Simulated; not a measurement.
# Ca on Zr(0001): change of the work function, part 2 of 2

How does Ca on the hcp site change the work function of Zr(0001) as the layer fills?

Plane-wave DFT, PBE, built-in PAW (the session's first sound run).

So far, work function, upper face (eV): step 2 (the clean slab) 4.17; step 3 (the covered slab, k-mesh 4×4×1, coverage 0.111 ML) 2.94; step 4 (the covered slab, k-mesh 6×6×1, coverage 0.25 ML) 2.24; step 6 (the slab at 0.25 ML, atoms frozen) 2.25.

## 7. The substrate of the 0.25 ML cell alone

System of this step: Ca/Zr(0001), substrate alone, atoms held. The cell holds 16 atoms: 16 Zr. Cell: a = 6.460 Å, b = 6.460 Å, c = 28.859 Å, α = 90.0°, β = 90.0°, γ = 60.0°. Vacuum lies along c.

The second part, atoms unmoved.

input.yaml

```yaml
crystal:
  lattice:
    - [6.46, 0.0, 0.0]
    - [3.23, 5.5945241084, 0.0]
    - [0.0, 0.0, 28.8591507499]
  atoms:
    - { symbol: Zr, position: [0.3333333333, 0.3333333333, 0.3118594888] }
    - { symbol: Zr, position: [0.0, 0.0, 0.401006083] }
    - { symbol: Zr, position: [0.3333333333, 0.3333333333, 0.4895861784] }
    - { symbol: Zr, position: [0.0, 0.0, 0.5854056141] }
    - { symbol: Zr, position: [0.3333333333, 0.8333333333, 0.3118594888] }
    - { symbol: Zr, position: [0.0, 0.5, 0.401006083] }
    - { symbol: Zr, position: [0.3276787935, 0.8361606033, 0.4938690436] }
    - { symbol: Zr, position: [0.0084030979, 0.4957984511, 0.5775498095] }
    - { symbol: Zr, position: [0.8333333333, 0.3333333333, 0.3118594888] }
    - { symbol: Zr, position: [0.5, 0.0, 0.401006083] }
    - { symbol: Zr, position: [0.8361606033, 0.3276787935, 0.4938690436] }
    - { symbol: Zr, position: [0.4957984511, 0.0084030979, 0.5775498095] }
    - { symbol: Zr, position: [0.8333333333, 0.8333333333, 0.3118594888] }
    - { symbol: Zr, position: [0.5, 0.5, 0.401006083] }
    - { symbol: Zr, position: [0.8361606033, 0.8361606033, 0.4938690436] }
    - { symbol: Zr, position: [0.4957984511, 0.4957984511, 0.5775498095] }
kpoints:
  mp_grid: { grid: [6, 6, 1] }
hamiltonian:
  xc: pbe
scf:
  occupations: { method: fermi_dirac, width: 0.1 }
  convergence: { dr2_threshold: 1.0e-08 }
efield:
  axis: 3
  dipole_correction: true
  ramp_position: 0.97
  ramp_width: 0.06
output:
  write_potential: true
  write_density: true
  volumetric_format: npy
```

Run with:

```console
> dft run input.yaml --threads 4 --pin off --max-ram 12288MiB --backend cpu --events-out ev --progress --plain --runs-dir out
```

Run time: 32 s. Hardware: 4 threads of Arm Neoverse V2, shared host; peak memory 2.7 GiB.

This step gave:

```
energy at zero smearing        : -66933.8221 eV
work function, upper face      : 4.131 eV
work function, lower face      : 4.180 eV
dipole along the normal        : 0.009783 e·Å
step between the vacuum levels : -0.04898 eV
```

The work function of the upper face is 4.13 eV.

## 8. The adsorbate layer of the 0.25 ML cell alone

System of this step: Ca/Zr(0001), adsorbate layer alone, atoms held. The cell holds 1 atom: 1 Ca. Its edges and angles: a = 6.460 Å, b = 6.460 Å, c = 28.859 Å, α = 90.0°, β = 90.0°, γ = 60.0°. Vacuum lies along c.

The third part; a free layer of atoms may carry a moment, so spin is on.

input.yaml, the sections that differ from step 7:

```yaml
crystal:
  lattice:
    - [6.46, 0.0, 0.0]
    - [3.23, 5.5945241084, 0.0]
    - [0.0, 0.0, 28.8591507499]
  atoms:
    - { symbol: Ca, position: [0.3333333333, 0.3333333333, 0.6734901142], spin: 1.0 }
magnetization:
  spin_polarized: true
# kpoints, hamiltonian, scf, efield, output: as in step 7
```

Elapsed: 7.4 s, on 4 threads; peak memory 1 GiB; 28 s of CPU time.

This step gave:

- energy at zero smearing: -1815.0339 eV
- dipole along the normal: 4.71e-6 e·Å

At this spacing and smearing the free layer keeps no moment.

## 9. Density difference at 0.25 ML

This step: plane-wave DFT, PBE, built-in PAW; density difference on adsorption.

The densities of the parts are taken from that of the whole and averaged over planes; the first moment of what is left gives the step in the potential.

Numbers from this step:

* largest charge moved: 0.006592 e/Å²
* potential step from the moved charge: -1.891 eV

Planar mean, whole system less its parts. Electron density difference against z:

| z (Å) | electron density difference (e/Å³) |
| --- | --- |
| 5 | 6.8e-7 |
| 6 | 4.3e-6 |
| 7 | 4.3e-6 |
| 8 | -1.9e-5 |
| 9 | -1.6e-5 |
| 10 | 2.3e-4 |
| 11 | -6.6e-5 |
| 12 | 3.6e-5 |
| 13 | 2.5e-4 |
| 14 | 2.4e-4 |
| 15 | -4.9e-4 |
| 16 | -0.00111 |
| 17 | -0.00513 |
| 18 | 0.00985 |
| 19 | 0.00226 |
| 20 | -9.2e-4 |
| 21 | -0.00401 |
| 22 | -9.2e-4 |
| 23 | -1.0e-4 |
| 24 | -4.1e-6 |
| 25 | 1.4e-6 |
| 26 | 5.3e-7 |

Planar mean, whole system less its parts. Table of electrons moved below z by z:

z (Å), electrons moved below z (e/Å²) and a bar from the least value:
```
        5    0.00000 ##########
        6    0.00000 ##########
        7    0.00001 ##########
        8   -0.00001 ##########
        9   -0.00003 ##########
       10   -0.00001 ##########
       11    0.00009 ##########
       12   -0.00016 #########
       13    0.00005 ##########
       14    0.00026 ###########
       15    0.00019 ##########
       16   -0.00100 #######
       17   -0.00303 
       18   -0.00105 ######
       19    0.00633 ##############################
       20    0.00623 ##############################
       21    0.00244 ##################
       22    0.00036 ###########
       23    0.00003 ##########
       24    0.00000 ##########
       25    0.00000 ##########
       26    0.00000 ##########
```

## 10. A changed input

This step: plane-wave DFT, PBE, built-in PAW, but for the change named below.

System of this step: Ca/Zr(0001). The cell holds 17 atoms: 16 Zr and 1 Ca. Its edges and angles: a = 6.460 Å, b = 6.460 Å, c = 28.859 Å, α = 90.0°, β = 90.0°, γ = 60.0°. Vacuum lies along c.

A run with a changed input: it repeats the earlier run at 0.25 ML with scf.mixing.preconditioner to resta and hamiltonian.dispersion to d3bjatm; its output block differs too.

input.yaml

```yaml
crystal:
  lattice:
    - [6.46, 0.0, 0.0]
    - [3.23, 5.5945241084, 0.0]
    - [0.0, 0.0, 28.8591507499]
  atoms:
    - { symbol: Zr, position: [0.3333333333, 0.3333333333, 0.3118594888] }
    - { symbol: Zr, position: [0.0, 0.0, 0.401006083] }
    - { symbol: Zr, position: [0.3333333333, 0.3333333333, 0.4935757147] }
    - { symbol: Zr, position: [0.0, 0.0, 0.5779889739] }
    - { symbol: Zr, position: [0.3333333333, 0.8333333333, 0.3118594888] }
    - { symbol: Zr, position: [0.0, 0.5, 0.401006083] }
    - { symbol: Zr, position: [0.3333333333, 0.8333333333, 0.4935757147] }
    - { symbol: Zr, position: [0.0, 0.5, 0.5779889739] }
    - { symbol: Zr, position: [0.8333333333, 0.3333333333, 0.3118594888] }
    - { symbol: Zr, position: [0.5, 0.0, 0.401006083] }
    - { symbol: Zr, position: [0.8333333333, 0.3333333333, 0.4935757147] }
    - { symbol: Zr, position: [0.5, 0.0, 0.5779889739] }
    - { symbol: Zr, position: [0.8333333333, 0.8333333333, 0.3118594888] }
    - { symbol: Zr, position: [0.5, 0.5, 0.401006083] }
    - { symbol: Zr, position: [0.8333333333, 0.8333333333, 0.4935757147] }
    - { symbol: Zr, position: [0.5, 0.5, 0.5779889739] }
    - { symbol: Ca, position: [0.3333333333, 0.3333333333, 0.6881405112] }
kpoints:
  mp_grid: { grid: [6, 6, 1] }
hamiltonian:
  xc: pbe
  dispersion: d3bjatm
scf:
  occupations: { method: fermi_dirac, width: 0.1 }
  convergence: { dr2_threshold: 1.0e-08 }
  mixing: { preconditioner: resta }
efield:
  axis: 3
  dipole_correction: true
  ramp_position: 0.97
  ramp_width: 0.06
relax:
  f_tol: 0.02
  max_steps: 60
  constraints: [{ sites: [0, 1, 4, 5, 8, 9, 12, 13] }]
output:
  bader: true
  dos: { projected: true, e_range: [-8, 4] }
  write_potential: true
  write_density: true
  volumetric_format: npy
```

Elapsed: 6.5 min, on 4 threads; peak memory 3 GiB; 26 min of CPU time.

The steps of the relaxation:

| step | energy less that of the first step (eV) | largest force component (eV/Å) |
| --- | --- | --- |
| 1 | 0.0000 | 1.0665 |
| 2 | -0.2338 | 0.8852 |
| 3 | -0.3722 | 0.3077 |
| 4 | -0.4013 | 0.1517 |
| 5 | -0.4048 | 0.0227 |
| 6 | -0.4050 | 0.0087 |

The run keeps the 6 symmetry operations that it works with, so distortions that break them were not tested.

The atoms that moved most (Å):

| atom | dx | dy | dz | length |
| --- | --- | --- | --- | --- |
| Ca17 | 0.000 | 0.000 | -0.534 | 0.534 |
| Zr3 | 0.000 | 0.000 | -0.163 | 0.163 |
| Zr4 | 0.000 | 0.000 | 0.127 | 0.127 |
| Zr12 | 0.000 | 0.041 | -0.096 | 0.105 |
| Zr8 | 0.035 | -0.020 | -0.096 | 0.105 |
| Zr16 | -0.035 | -0.020 | -0.096 | 0.105 |
| Zr15 | 0.028 | 0.016 | -0.051 | 0.061 |
| Zr11 | 0.000 | -0.032 | -0.051 | 0.061 |

Final coordinates:

```
Zr Ca
1.0
     6.46000    0.00000    0.00000
     3.23000    5.59452    0.00000
     0.00000    0.00000   28.85915
Zr Ca
16 1
Direct
  0.33333 0.33333 0.31186
  0.00000 0.00000 0.40101
  0.33333 0.33333 0.48793
  0.00000 0.00000 0.58238
  0.33333 0.83333 0.31186
  0.00000 0.50000 0.40101
  0.32756 0.83622 0.49180
  0.00731 0.49635 0.57465
  0.83333 0.33333 0.31186
  0.50000 0.00000 0.40101
  0.83622 0.32756 0.49180
  0.49635 0.00731 0.57465
  0.83333 0.83333 0.31186
  0.50000 0.50000 0.40101
  0.83622 0.83622 0.49180
  0.49635 0.49635 0.57465
  0.33333 0.33333 0.66965
```

This step gave:

```
energy at zero smearing        : -68757.6821 eV
work function, upper face      : 2.255 eV
work function, lower face      : 4.190 eV
dipole along the normal        : 0.3864 e·Å
step between the vacuum levels : -1.935 eV
```

The density of states has structure finer than the step of the table below, so its rows give means over 0.2 eV, whole bins alone (the curve runs from -8 to 1.08 eV). Peaks (eV: height): -2.74: 49.6, -1.35: 51.0, -0.75: 40.5, -0.09: 41.3, 0.30: 52.2, 0.84: 70.3, 1.05: 47.6.

Table of density of states by energy, zero at the Fermi level; means over each step:

energy (eV), density of states (states/eV a cell) and a bar:
```
     -5.4        0.0 
     -5.2        0.4 
     -5.0        1.1 #
     -4.8        1.1 #
     -4.6        1.2 #
     -4.4        1.4 #
     -4.2        2.6 ##
     -4.0        3.4 ###
     -3.8        2.6 ##
     -3.6        2.8 ##
     -3.4        4.0 ###
     -3.2        7.6 ######
     -3.0        3.0 ##
     -2.8       15.9 #############
     -2.6       15.1 ############
     -2.4       17.5 ##############
     -2.2       19.8 ################
     -2.0       24.5 ####################
     -1.8       17.9 ##############
     -1.6       14.4 ###########
     -1.4       26.0 #####################
     -1.2       19.3 ###############
     -1.0       22.6 ##################
     -0.8       31.0 #########################
     -0.6       13.3 ###########
     -0.4       19.2 ###############
     -0.2       27.4 ######################
      0.0       23.5 ###################
      0.2       25.5 ####################
      0.4       28.6 #######################
      0.6       28.0 ######################
      0.8       37.6 ##############################
```

Projected DOS per atom over height of the atomic layer and energy from the Fermi level. Layers: Zr4 Zr4 Zr4 Zr4 Ca from below.

Ten even steps from '0' (0.00 states/eV) to '9' (2.24 states/eV), each cell a mean:
```
88792
95571
94471
74451
67671
54574
44451
56750
35540
23320
11110
00000
00000
00000
00000
00000
00000
00000
00000
00000
00000
00000
```
Columns: height of the atomic layer (Å) from 9 to 19.3; rows upwards: energy from the Fermi level (eV) from -7.96 to 1.04.

| quantity | this run | earlier run | difference |
| --- | --- | --- | --- |
| work function, upper face (eV) | 2.255 | 2.245 | 0.011 |
| work function, lower face (eV) | 4.190 | 4.185 | 0.0049 |
| dipole along the normal (e·Å) | 0.3864 | 0.3876 | -0.0012 |

What moves beyond 0.01 in its unit (for the dipole 0.5 % and 5e-5 e·Å): work function, upper face (+0.0109 eV).

## 11. The same run with other settings

This step: plane-wave DFT, PBE, built-in PAW.

System of this step: Zr(0001). The cell holds 4 atoms: 4 Zr. Its edges and angles: a = 3.230 Å, b = 3.230 Å, c = 25.718 Å, α = 90.0°, β = 90.0°, γ = 60.0°. Vacuum lies along c.

Another changed input: it repeats the earlier run at 0 ML with basis.ecutwfc to 200 eV and kpoints.mp_grid.grid from [11, 11, 1] to [6, 6, 1].

input.yaml

```yaml
crystal:
  lattice:
    - [3.23, 0.0, 0.0]
    - [1.615, 2.7972620542, 0.0]
    - [0.0, 0.0, 25.718085]
  atoms:
    - { symbol: Zr, position: [0.6666666667, 0.6666666667, 0.3499482951] }
    - { symbol: Zr, position: [0.0, 0.0, 0.449982765] }
    - { symbol: Zr, position: [0.6666666667, 0.6666666667, 0.550017235] }
    - { symbol: Zr, position: [0.0, 0.0, 0.6500517049] }
kpoints:
  mp_grid: { grid: [6, 6, 1] }
hamiltonian:
  xc: pbe
scf:
  occupations: { method: fermi_dirac, width: 0.1 }
  convergence: { dr2_threshold: 1.0e-08 }
efield:
  axis: 3
  dipole_correction: true
  ramp_position: 0.97
  ramp_width: 0.06
relax:
  f_tol: 0.02
  max_steps: 60
  constraints: [{ sites: [0, 1] }]
output:
  write_potential: true
  write_density: true
  volumetric_format: npy
basis:
  ecutwfc: "200 eV"
```

It took 2.5 s on 4 threads; peak memory 0.34 GiB.

| quantity | this run | earlier run | difference |
| --- | --- | --- | --- |
| work function, upper face (eV) | 4.169 | 4.166 | 0.0028 |
| dipole along the normal (e·Å) | 0.001808 | 8.04e-4 | 0.0010 |

What moves beyond 0.01 in its unit (for the dipole 0.5 % and 5e-5 e·Å): dipole along the normal (+0.001 e·Å).

The change shows in the results, which are not taken further.

## 12. What came out

```yaml
work_function_of_the_clean_face: 4.17 eV
work_function_at_0p11_ml: 2.94 eV
work_function_at_0p25_ml: 2.24 eV
dipole_per_adsorbate_at_0p11_ml_positive_end_outwards: 2.65 D
step_of_the_potential_from_the_moved_charge_at_0p25_ml_upper_less_lower_side_atoms_held: -1.89 eV
```

**Reading.** Ca lowers the work function of Zr(0001) at the lowest coverage, by 1.22 eV: the adsorbate layer has its positive end outwards. The slab has 4 layers, at the tabulated experimental lattice constant, one starting site was run, and quantum-size effects of a slab this thin can reach one or two tenths of an eV.

[Logs are printed without paths, hosts, clocks, repeated set-up lines and the standing remarks that a program may print on its own settings, such as how far it seeks lower states.]

[Hosts, paths, dates, database ids (printed as entryN), source tags and the programs' standing remarks are cut or masked in the printed files.]

[Maps of the electrostatic potential energy from the program leave out the sawtooth potential of an applied field or a dipole correction, so their vacuum need not be flat; planar profiles and work functions include it.]

[The density of states shown here was stored with 400 of the rows of the run's finer table, so its peaks can read low, often by over a quarter, or be missed, and its means over a window can be off by a tenth or more.]
